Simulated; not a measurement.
Computed results, one entry a study.

```json
{"subject": "The 2H-TaSSe monolayer between two gates", "lattice_ang": [[3.3333, 0.0, -0.0], [-1.6666, 2.8867, 0.0], [0.0, 0.0, 36.8303]], "atoms": [["Se", 0.3333, 0.6667, 0.4561], ["Ta", 1.0, 1.0, 0.5029], ["S", 0.3333, 0.6667, 0.5439]], "method": "plane-wave DFT, PBEsol-D3(BJ), built-in PAW (and 1 further level or step)", "program": "unnamed code", "settings_of_one_run": "cutoff 420 eV, 36×36×1 k-mesh, Fermi-Dirac occupations, smearing width 0.05 eV, 1 layers, stack 2H-TaSSe monolayer, gates two, alike, added electrons 0, PAW set soft 2, distance from the layer to a gate 4.5 Å", "cost": "11 runs, 5.6 min in all on 4 threads of Intel Xeon Platinum 8488C (Sapphire Rapids), shared host (the runs of this entry)", "notes": "The program’s warnings: xc potential rough in thin density. The first relaxation ran with spin and lost its moment, and the later runs have none; other magnetic states were not tried. Spin-orbit coupling is left out, which matters for the bands of elements this heavy.", "results": {"gap_with_uncharged_gates": "none", "gate_voltage_at_6x1e13_holes_per_cm2": "-1.93 V", "gate_voltage_at_11x1e13_electrons_per_cm2": "+3.48 V", "total_capacitance_near_9x1e13_electrons_per_cm2": "5.10 µF/cm²"}}
```

[Logs are printed without paths, hosts, clocks, repeated set-up lines and the standing remarks that a program may print on its own settings, such as how far it seeks lower states.]

[Hosts, paths, dates, database ids (printed as entryN), source tags and the programs' standing remarks are cut or masked in the printed files.]

[Maps of the electrostatic potential energy from the program leave out the sawtooth potential of an applied field or a dipole correction, so their vacuum need not be flat; planar profiles and work functions include it.]
